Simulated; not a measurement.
# LiY (built on the sites of a database entry of ScAg): vibrational entropy S against temperature, fitted and tested on a withheld row

System: LiY (built on the sites of a database entry of ScAg), 1 Y and 1 Li in the cell, space group Pm-3m. Cell as run: a = 3.683, b = 3.683, c = 3.683 Å, angles 90.0, 90.0, 90.0°, 2 atoms. From the study “LiY (built on the sites of a database entry of ScAg): from the cell to its phonons”.

Method: DFT PBEsol, scalar-relativistic, plane waves, PseudoDojo norm-conserving pseudopotentials. Settings shared by all rows: cutoff 1006.82 eV, 10×10×10 k-mesh, 2×2×2 q-mesh, Methfessel-Paxton occupations, smearing width 0.15 eV. The q mesh stands for a supercell only 7.4 Å across, so branches between the solved wavevectors are rough. The starting cell was built on a prototype and not taken from a measurement, so the phase need not exist. These are harmonic frequencies at zero temperature: anharmonic shifts, linewidths and thermal expansion are left out.

Harmonic thermodynamic functions per atom, from the density of states. Interpolated from a 2×2×2 q mesh, rough between the solved points.

Computed values, one withheld:

| temperature (K) | vibrational entropy S (J/mol-atom/K) |
| --- | --- |
| 0 | 0.00 |
| 50 | 4.95 |
| 100 | 12.66 |
| 200 | 24.94 |
| 300 | 33.80 |
| 400 | ? |
| 500 | 45.84 |
| 600 | 50.26 |
| 700 | 54.03 |
| 800 | 57.31 |
| 900 | 60.22 |
| 1000 | 62.82 |

**Question.** Choose a law, fit it, and give the withheld vibrational entropy S (temperature = 400 K).

**Law.** At high temperature the harmonic entropy is S = 3R [ln(T/θ₀) + 1] + b/T², with kθ₀ the geometric mean of ħω, so S − 3R ln T is a straight line in 1/T² (3R = 24.943 J/(mol K), T in K). Only rows from 300 K up are used. In symbols, S − 3R ln T = c0 + c1 (10⁴/T²), with vibrational entropy S in J/mol-atom/K.

**Fit.** Least squares on 7 rows: the means are 0.0338953 for 10⁴/T² and -109.241 for S − 3R ln T; the sums about the means are Sxx = 0.00758787 and Sxy = 0.0757912. So c1 = Sxy/Sxx = 9.9885 and c0 = -109.241 − c1 × 0.0338953 = -109.58.

| temperature (K) | 10⁴/T² | S − 3R ln T | computed | fit | computed − fit |
| --- | --- | --- | --- | --- | --- |
| 300 | 0.11111 | -108.4717 | 33.80 | 33.802 | -0.002 |
| 500 | 0.04 | -109.1735 | 45.84 | 45.833 | 0.007 |
| 600 | 0.027778 | -109.3012 | 50.26 | 50.259 | 0.001 |
| 700 | 0.020408 | -109.3762 | 54.03 | 54.030 | 0.000 |
| 800 | 0.015625 | -109.4269 | 57.31 | 57.313 | -0.003 |
| 900 | 0.012346 | -109.4549 | 60.22 | 60.218 | 0.002 |
| 1000 | 0.01 | -109.4829 | 62.82 | 62.823 | -0.003 |

The intercept is 3R (1 − ln θ₀), so θ₀ = exp(1 − c0/3R) = 220 K, or 153 cm⁻¹.

**Prediction.** At temperature = 400 K, 10⁴/T² = 0.0625, the fit gives S − 3R ln T = -108.9557, so the law predicts 40.492 J/mol-atom/K. The computed value is 40.50 J/mol-atom/K, 0.008 above the prediction (under 0.1 % of it). The row lies between fitted rows, so this is an interpolation.

Measured cost: 47 s on 4 threads of Arm Neoverse V2, shared host (DFPT phonons, PBEsol, LiY, 2 atoms, k-mesh 10×10×10, cutoff 1006.8 eV, q-mesh 2×2×2).

[Hosts, paths, dates, database ids (printed as entryN), source tags and the programs' standing remarks are cut or masked in the printed files.]
